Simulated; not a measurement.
# Graphene on MoSe2: bands of a van der Waals stack, part 3 of 3

Wanted: the spectral function of graphene on MoSe2 in each sheet's zone.

DFT, PBEsol, plane-wave PAW, default files, scalar-relativistic.

So far. Step 2 (Effective bands): The largest force component on a free atom is 0.071 eV/Å, so the geometry isn't quite at rest for these settings. At the Fermi level the DOS is 0.77 states/eV a cell, a small value.

## 3. Unfolding onto the lower sheet

The supercell folds the bands of 4 small cells together. Projecting each state on the small cell's wave vectors undoes that and gives the initial-state part of what angle-resolved photoemission maps, without matrix elements.

input.yaml

```yaml
crystal:
  lattice:
    - [6.540984503, 0.0, 0.0]
    - [-3.2704922515, 5.6646587453, 0.0]
    - [0.0, 0.0, 20.5755360056]
  atoms:
    - { symbol: C, position: [0.1905010481, 0.2381581292, 0.6608220632] }
    - { symbol: C, position: [0.3333333333, 0.6666666667, 0.6612795773] }
    - { symbol: C, position: [0.4762019585, 0.0952656407, 0.6611330595] }
    - { symbol: C, position: [0.6190636822, 0.5237980415, 0.6611330595] }
    - { symbol: C, position: [0.7618418708, 0.9523429189, 0.6608220632] }
    - { symbol: C, position: [0.9047343593, 0.3809363178, 0.6611330595] }
    - { symbol: C, position: [0.0476570811, 0.8094989519, 0.6608220632] }
    - { symbol: C, position: [0.2381617504, 0.0476902468, 0.6608150984] }
    - { symbol: C, position: [0.3809178315, 0.4762027571, 0.6612023775] }
    - { symbol: C, position: [0.5237972429, 0.9047150744, 0.6612023775] }
    - { symbol: C, position: [0.6666666667, 0.3333333333, 0.6610956777] }
    - { symbol: C, position: [0.8095284964, 0.7618382496, 0.6608150984] }
    - { symbol: C, position: [0.9523097532, 0.1904715036, 0.6608150984] }
    - { symbol: C, position: [0.0952849256, 0.6190821685, 0.6612023775] }
    - { symbol: Se, position: [0.0, 0.0, 0.497761321] }
    - { symbol: Se, position: [-0.0001934953, 0.4999450504, 0.4975892236] }
    - { symbol: Se, position: [0.5001385457, 0.0001934953, 0.4975892236] }
    - { symbol: Se, position: [0.5000549496, 0.4998614543, 0.4975892236] }
    - { symbol: Mo, position: [0.1666202076, 0.3332180234, 0.4171570395] }
    - { symbol: Mo, position: [0.1665978159, 0.8333797924, 0.4171570395] }
    - { symbol: Mo, position: [0.6666666667, 0.3333333333, 0.4170670842] }
    - { symbol: Mo, position: [0.6667819766, 0.8334021841, 0.4171570395] }
    - { symbol: Se, position: [0.0, 0.0, 0.3365527583] }
    - { symbol: Se, position: [9.27849e-05, 0.5000516709, 0.3365441689] }
    - { symbol: Se, position: [0.499958886, -9.27849e-05, 0.3365441689] }
    - { symbol: Se, position: [0.4999483291, 0.500041114, 0.3365441689] }
kpoints:
  mp_grid: { grid: [6, 6, 1] }
scf:
  occupations: { method: fermi_dirac, width: 0.05 }
  n_extra_bands: 20
hamiltonian:
  xc: pbesol
  pseudopotentials: { kind: paw }
output:
  forces: true
  write_potential: true
  volumetric_format: []
  eigenstates:
    kpoints:
      - [-0.33333333, -0.33333333, 0.0]
      - [-0.375, -0.375, 0.0]
      - [-0.41666667, -0.41666667, 0.0]
      - [-0.45833333, -0.45833333, 0.0]
      - [0.5, 0.5, 0.0]
      - [0.45833333, 0.45833333, 0.0]
      # [... 29 more points ...]
      - [-0.25, 0.5, 0.0]
      - [-0.29166667, -0.41666667, 0.0]
    e_range: [-6.0, 4.0]
    unfold:
      supercell_matrix: [[2, 0, 0], [0, 2, 0], [0, 0, 1]]
      layers: { axis: 3, edges: [0.006334, 0.579478, 0.991488] }
efield:
  axis: 3
  dipole_correction: true
```

On the command line:

```bash
$ dft run input.yaml --threads 8 --pin off --max-ram 20480MiB --backend cpu --events-out ev --progress --plain --runs-dir out
```

Numbers of over 12 decimals in the logs are rounded to 6 here.

Log:

```text
[...]
Crystal: 26 atoms, lattice volume = 762.374 Å³
Basis set: ecut = 420 eV, 14805 PW (Γ), exchange–correlation on 90×90×288 points (8 copies of the dense FFT grid, shifted against one another)
Bands: 140, of which v1, the nominal top of the filled ones, is band 120 counted from 1 (119 counted from 0)
Symmetry: 3 space group operations
[...]
k-points: 8 of 36 (time reversal used)
[...]
SCF iter   1: F=—  HF=-66445.535147 eV  |F-HF|=—  |Δ(HF+E_count)|=         —  Δρ=3.97e-3  dr2=1.31e-1  ethr=1.77e-3  p=0.115 e·Å  D=2.72e-2 V/Å  ΔV_dip=-0.56 eV  dr2_dipole=1.34e-3  V_vac-E_F(+/−)=4.27/4.84 eV  ⟨swp⟩=7.4  Hψ=4381  notcnv=0  defer=2
[...]
SCF iter  11: F=-66445.546107 eV  HF=-66445.546107 eV  |F-HF|=7.57e-8  |Δ(HF+E_count)|=   1.91e-7  Δρ=2.34e-6  dr2=3.23e-8  ethr=4.17e-11  p=0.055 e·Å  D=1.31e-2 V/Å  ΔV_dip=-0.27 eV  dr2_dipole=3.05e-9  V_vac-E_F(+/−)=4.39/4.66 eV  ⟨swp⟩=17.9  Hψ=8884  notcnv=0
SCF 1 converged in 11 iterations: F = -66445.546107 eV  dr2 = 3.23e-8
[...]
NSCF: frozen V_eff on 37 k-points
[...]
SCF converged after 11 iterations
Free energy (F): -66445.546107 eV
[...]
Internal energy: -66445.538405 eV  (E = F + TS)
E sigma→0 (E₀):  -66445.542256 eV
Entropy (-TS):   -0.007702 eV (-0.296 meV/atom)
Fermi energy:    2.782952 eV
Dipole field:    D = 0.013129 V/Å  (p = 0.055314 e·Å, saw-weighted, corrected)
Work function:   Φ+ = 4.3857 eV   Φ− = 4.6559 eV
[...]
--- Forces (eV/Å), atoms counted from 1 ---
  atom   1  C      0.00167769     0.00136160     0.03501652
  atom   2  C      0.00000000    -0.00000000     0.03832813
  atom   3  C     -0.00197146    -0.00160626     0.02946743
  atom   4  C     -0.00040533     0.00251047     0.02946743
  atom   5  C     -0.00201803     0.00077212     0.03501652
  atom   6  C      0.00237680    -0.00090421     0.02946743
  atom   7  C      0.00034034    -0.00213372     0.03501652
  atom   8  C      0.00352057    -0.00028309     0.03196316
  atom   9  C     -0.00077235     0.00097751     0.03245019
  atom  10  C     -0.00046037    -0.00115763     0.03245019
  atom  11  C      0.00000000     0.00000000     0.03619960
  atom  12  C     -0.00200545    -0.00290736     0.03196316
  atom  13  C     -0.00151513     0.00319045     0.03196316
  atom  14  C      0.00123272     0.00018012     0.03245019
  atom  15  Se     0.00000000     0.00000000     0.00225221
  atom  16  Se    -0.00080024    -0.00066720     0.00710675
  atom  17  Se    -0.00017770     0.00102663     0.00710675
  atom  18  Se     0.00097793    -0.00035942     0.00710675
  atom  19  Mo    -0.00537812     0.00062565    -0.05170025
  atom  20  Mo     0.00323089     0.00434477    -0.05170025
  atom  21  Mo     0.00000000     0.00000000    -0.05059586
  atom  22  Mo     0.00214723    -0.00497042    -0.05170025
  atom  23  Se    -0.00000000     0.00000000    -0.06771076
  atom  24  Se     0.00038347    -0.00032474    -0.07052097
  atom  25  Se    -0.00047296    -0.00016972    -0.07052097
  atom  26  Se     0.00008950     0.00049446    -0.07052097
  max |Σ_I F_I| component: 1.78e-4 eV/Å
--- Band table (eV; the first three rows and the last of 8) ---
  k-point 0: bands = [... 116 lower, 1.4600, 1.4627, 1.4627, 1.7714, 4.0818, 4.0818, 4.0834, 4.4953, ... 16 higher]
  k-point 1: bands = [... 116 lower, 1.3668, 1.6705, 1.6726, 1.7437, 4.0856, 4.0971, 4.0993, 4.3368, ... 16 higher]
  k-point 2: bands = [... 116 lower, 1.1887, 1.5829, 1.6715, 1.6764, 4.0456, 4.0489, 4.0648, 4.1716, ... 16 higher]
  k-point 7: bands = [... 116 lower, 1.3266, 1.3285, 2.0730, 2.7827, 2.7832, 3.6379, 3.7287, 3.7329, ... 16 higher]
```

The job ended after 2.2 min (8 threads of Arm Neoverse V1, shared host; peak memory 5.8 GiB; 17 min of CPU time).

A(k,E), total over k along the path and E. Zero: Fermi level.

Ten even steps from '_' (0.03 eV⁻¹) to '@' (5.02 eV⁻¹), each cell a mean:
```
______..::----::::..__....::..______::----========----..____
____________..--==::........::::----::....------++==..______
==--..______::..__::**%%@@@@##++::____::==::____..::--::--==
::==**==----....::==####++**##**++------..______..--==++--::
::::::++******####%%--______::****##++--::--====----::..::::
__..--==--::::--++::____________==++++**++==------------..__
--::..__..::--::..__________________..________________..----
______________..____________________________________________
____________..______________________________________________
..________..____________________________________________....
::----......______..::::----::..________________..::------::
____..--==----==++==::......::------::..::--++++--..________
____..::..--====----==++****========++####==::::::__________
..::------::..::....==--::::------++**--::::..__::::....::..
++====--..----::==**--==++++--==**--..::----------++==----++
**--..__::::....::::**%%######--....----..------::::--::==**
::--..::::__..----++--..__..::++--____..==++**====++####--::
==++##++------====::__________..==--..........######**##++==
==****======++--::______________..==++::..::--......::::====
##**====--++==..__________________..==##----------------++##
--::..::==::::::::______________........----..________::--==
--++##**==--::----::__________..====--------------------==--
```
Columns: k along the path (Å⁻¹) from 0 to 3.03; rows upwards: E (eV) from -5.7 to 3.53.

A(k,E), top over k along the path and E. Zero: Fermi level.

Ten even steps from '0' (0.01 eV⁻¹) to '9' (2.64 eV⁻¹), each cell a mean:
```
000000002212232000000121200000
000000032011002100001200110000
100000410010001210002000110001
010013100110000131020000021000
001221011200000113310000002100
000100002000000012310000000000
000000011000000000000000000000
000000020000000000000000000000
000000300000000000000000000000
000002000000000000000000000000
000021000000000000000000000000
000220000000000000110000000000
002200000000000001122000000000
134210000000000000002200001221
753111000000000000001211111136
730000000000000000000354421268
231000000000000000002352468741
012000000000100000022119986410
124200000000000000211131111121
855632210000000002221220000138
331231123100000012101210000343
025431001300000241103100002220
```
Columns: k along the path (Å⁻¹) from 0 to 3.03; rows upwards: E (eV) from -5.7 to 3.53.

A(k,E), bottom over k along the path and E. Zero: Fermi level.

Ten even steps from '0' (0.02 eV⁻¹) to '9' (4.98 eV⁻¹), each cell a mean:
```
000123320000000000233333333100
000000013200110123201233431000
321000000258996410023100013233
235431002467567532320000013532
211345666630002555422344331012
013332234100000033455433333210
321012310000000000000000000123
000000000000000000000000000000
000000000000000000000000000000
100000000000000000000000000001
233100000122332100000000123332
000233345421112333101355310000
000013442245664333466421200000
000131121133223325631100220000
112212324634543463123233353221
221022012267677311331100003112
111220133530002530013333222311
345533334200000143000011223553
344343431000000004411110001233
331114300000000000363223333333
200131110000000000013210000002
344422222100000023331233322233
```
Columns: k along the path (Å⁻¹) from 0 to 3.03; rows upwards: E (eV) from -5.7 to 3.53.

Peaks of A(k,E) at the labelled points: for each region the eleven nearest the zero at most, each over 6 % of that point's highest, and the highest may be left out; weight and spread sum the levels within three half widths or 0.3 eV, so near peaks share levels. Peaks of the spectral function, the first 40 of 69 rows:

| point | weight on | E (eV) | A (1/eV) | weight near the peak | rms spread of levels (eV) |
| --- | --- | --- | --- | --- | --- |
| K | total | -4.82 | 8.107 | 2.54 | 0.016 |
| K | total | -4.22 | 3.639 | 0.996 | 0.013 |
| K | total | -3.78 | 3.559 | 0.997 | 0.006 |
| K | total | -3.14 | 3.549 | 0.913 | 0 |
| K | total | -2.82 | 5.248 | 1.52 | 0.02 |
| K | total | -2.52 | 3.23 | 1.619 | 0.149 |
| K | total | -0.7 | 3.215 | 0.998 | 0 |
| K | total | 0.86 | 3.257 | 1.002 | 0.005 |
| K | total | 1.86 | 3.189 | 0.962 | 0.023 |
| K | total | 2.4 | 2.189 | 1.337 | 0.109 |
| K | total | 2.6 | 2.852 | 1.337 | 0.109 |
| K | top | -4.8 | 4.939 | 1.545 | 0.003 |
| K | top | -3.14 | 1.429 | 0.304 | 0 |
| K | top | -2.82 | 4.668 | 1.452 | 0.02 |
| K | top | -2.52 | 1.765 | 1.133 | 0.144 |
| K | top | 0 | 0.33 | 0.1 | 0 |
| K | top | 2.42 | 0.74 | 0.286 | 0.073 |
| K | bottom | -4.84 | 3.394 | 0.995 | 0.004 |
| K | bottom | -4.22 | 3.311 | 0.948 | 0.005 |
| K | bottom | -3.78 | 3.326 | 0.965 | 0.004 |
| K | bottom | -3.14 | 2.12 | 0.61 | 0 |
| K | bottom | -2.82 | 0.58 | 0.068 | 0.018 |
| K | bottom | -2.5 | 1.484 | 0.486 | 0.089 |
| K | bottom | -0.7 | 3.179 | 0.996 | 0 |
| K | bottom | 0.86 | 3.237 | 0.999 | 0.003 |
| K | bottom | 1.86 | 3.124 | 0.948 | 0.014 |
| K | bottom | 2.38 | 1.489 | 1.051 | 0.11 |
| K | bottom | 2.6 | 2.544 | 1.051 | 0.11 |
| Γ | total | -3.8 | 0.738 | 0.242 | 0.051 |
| Γ | total | -2.88 | 6.864 | 2.082 | 0.023 |
| Γ | total | -2.58 | 3.984 | 1.01 | 0.004 |
| Γ | total | -1.86 | 6.492 | 2 | 0 |
| Γ | total | -1.02 | 3.294 | 0.999 | 0 |
| Γ | total | 2.28 | 7.178 | 3.996 | 0.134 |
| Γ | total | 2.54 | 7.187 | 3.996 | 0.134 |
| Γ | top | -3.82 | 0.622 | 0.241 | 0.051 |
| Γ | top | -3 | 0.282 | 0.083 | 0.005 |
| Γ | top | -2.58 | 0.158 | 0.044 | 0.011 |
| Γ | bottom | -2.88 | 6.733 | 2 | 0 |
| Γ | bottom | -2.58 | 3.826 | 0.966 | 0.004 |

From the Fermi level. Table of planar mean, electrostatic potential by z:

| z (Å) | planar mean, electrostatic potential (eV) |
| --- | --- |
| 0.0 | 4.52 |
| 0.5 | 4.59 |
| 1.0 | 4.65 |
| 1.5 | 4.66 |
| 2.0 | 4.66 |
| 2.5 | 4.66 |
| 3.0 | 4.66 |
| 3.5 | 4.65 |
| 4.0 | 4.65 |
| 4.5 | 4.62 |
| 5.0 | 4.49 |
| 5.5 | 3.88 |
| 6.0 | 1.01 |
| 6.5 | -4.34 |
| 7.0 | -5.55 |
| 7.5 | -6.06 |
| 8.0 | -9.80 |
| 8.5 | -17.5 |
| 9.0 | -13.1 |
| 9.5 | -6.36 |
| 10.0 | -5.74 |
| 10.5 | -4.98 |
| 11.0 | -1.25 |
| 11.5 | 3.29 |
| 12.0 | 4.00 |
| 12.5 | 2.68 |
| 13.0 | -5.36 |
| 13.5 | -26.6 |
| 14.0 | -14.8 |
| 14.5 | 0.897 |
| 15.0 | 3.79 |
| 15.5 | 4.28 |
| 16.0 | 4.37 |
| 16.5 | 4.38 |
| 17.0 | 4.39 |
| 17.5 | 4.39 |
| 18.0 | 4.39 |
| 18.5 | 4.39 |
| 19.0 | 4.39 |
| 19.5 | 4.39 |
| 20.0 | 4.45 |

Regions along c: top from 11.9 to 20.4 Å, bottom from 0.1 to 11.9 Å.

States with weight above 0.08 nearest the zero at K of the zone, within the window kept, -6.0 to 3.5 eV (levels that the program groups as degenerate share a row):

| E (eV) | weight, total | weight, top | weight, bottom |
| --- | --- | --- | --- |
| -2.80 | 0.76 | 0.71 | 0.05 |
| -2.51 | 0.73 | 0.34 | 0.38 |
| -2.46 | 0.12 | 0.07 | 0.06 |
| -0.71 | 1.00 | 0.00 | 1.00 |
| 0.85 | 1.00 | 0.00 | 1.00 |
| 1.87 | 0.95 | 0.01 | 0.94 |
| 2.35 | 0.34 | 0.06 | 0.28 |
| 2.41 | 0.10 | 0.09 | 0.01 |
| 2.44 | 0.14 | 0.09 | 0.05 |
| 2.60 | 0.76 | 0.04 | 0.72 |

States with weight above 0.08 nearest the zero at Γ of the zone, within the window kept, -6.0 to 3.5 eV (levels that the program groups as degenerate share a row):

| E (eV) | weight, total | weight, top | weight, bottom |
| --- | --- | --- | --- |
| -3.77 | 0.08 | 0.08 | 0.00 |
| -3.00 | 0.08 | 0.08 | 0.00 |
| -2.88 | 2.00 | 0.00 | 2.00 |
| -2.58 | 0.84 | 0.03 | 0.82 |
| -2.57 | 0.16 | 0.01 | 0.15 |
| -1.85 | 2.00 | 0.00 | 2.00 |
| -1.01 | 1.00 | 0.02 | 0.98 |
| 2.27 | 2.00 | 0.00 | 2.00 |
| 2.54 | 2.00 | 0.00 | 1.99 |

States with weight above 0.08 nearest the zero at M of the zone, within the window kept, -6.0 to 3.5 eV (levels that the program groups as degenerate share a row):

| E (eV) | weight, total | weight, top | weight, bottom |
| --- | --- | --- | --- |
| -2.57 | 0.28 | 0.02 | 0.26 |
| -2.55 | 0.66 | 0.05 | 0.61 |
| -1.44 | 0.33 | 0.01 | 0.33 |
| -1.43 | 0.67 | 0.01 | 0.66 |
| -1.32 | 0.33 | 0.00 | 0.33 |
| -1.32 | 0.67 | 0.00 | 0.67 |
| 1.30 | 0.67 | 0.00 | 0.67 |
| 1.30 | 0.33 | 0.00 | 0.33 |
| 1.71 | 0.67 | 0.00 | 0.66 |
| 1.71 | 0.33 | 0.00 | 0.33 |

The largest force component on a free atom is 0.071 eV/Å, so the geometry isn't quite at rest for these settings.

## 4. What came out

- least gap of the main run, on its meshes and path: under 0.05 eV or none
- work function, upper face: 4.39 eV
- strongest listed peak within 13 eV of the zero, at 1486.7 eV: 2.4 eV binding, mostly Se 4p
- strongest listed peak within 13 eV of the zero, at 21.2 eV: 5.6 eV binding, mostly C 2p
- Mo 4d centre of the filled part: -3.76 eV (5.3 states an atom)

Graphene on MoSe2 has no clear gap on its mesh. At 21.2 eV the valence spectrum has its highest listed peaks within 10.8 eV at 2.4 eV (mixed, C 2p leading), 3.6 eV (mixed, C 2p leading), 4.4 eV (mixed, C 2p leading), 5.6 eV (C 2p) and 6.2 eV (C 2p). At 1486.7 eV the valence spectrum has its highest listed peaks within 20.9 eV at 1.4 eV (Mo 4d), 2.4 eV (Se 4p), 3.7 eV (Se 4p), 4.5 eV (Se 4p) and 13.2 eV (Se 4s). The shell named is the one with most of the intensity, cross sections included, not always the one with most states there. The Mo 4d share drops to 1 % at 100 eV: its radial node makes the dipole matrix element pass through a Cooper minimum near there. In the main run, from 1486.7 eV towards hard X-rays the Se 4s share grows by 34 points, as its cross section falls more slowly with photon energy than those of the shells it gains on. With unfolded onto the lower sheet's zone, the work function stays within 0.02 eV. Each sheet is strained by 0.66 % to share the cell, which shifts its band edges from those of the free sheet. Unfolded onto one sheet's zone, the other sheet's bands appear as copies of varying weight, since they don't share its period.

[Logs are printed without paths, hosts, clocks, repeated set-up lines and the standing remarks that a program may print on its own settings, such as how far it seeks lower states.]

[Hosts, paths, dates, database ids (printed as entryN), source tags and the programs' standing remarks are cut or masked in the printed files.]

[Maps of the electrostatic potential energy from the program leave out the sawtooth potential of an applied field or a dipole correction, so their vacuum need not be flat; work functions include it.]
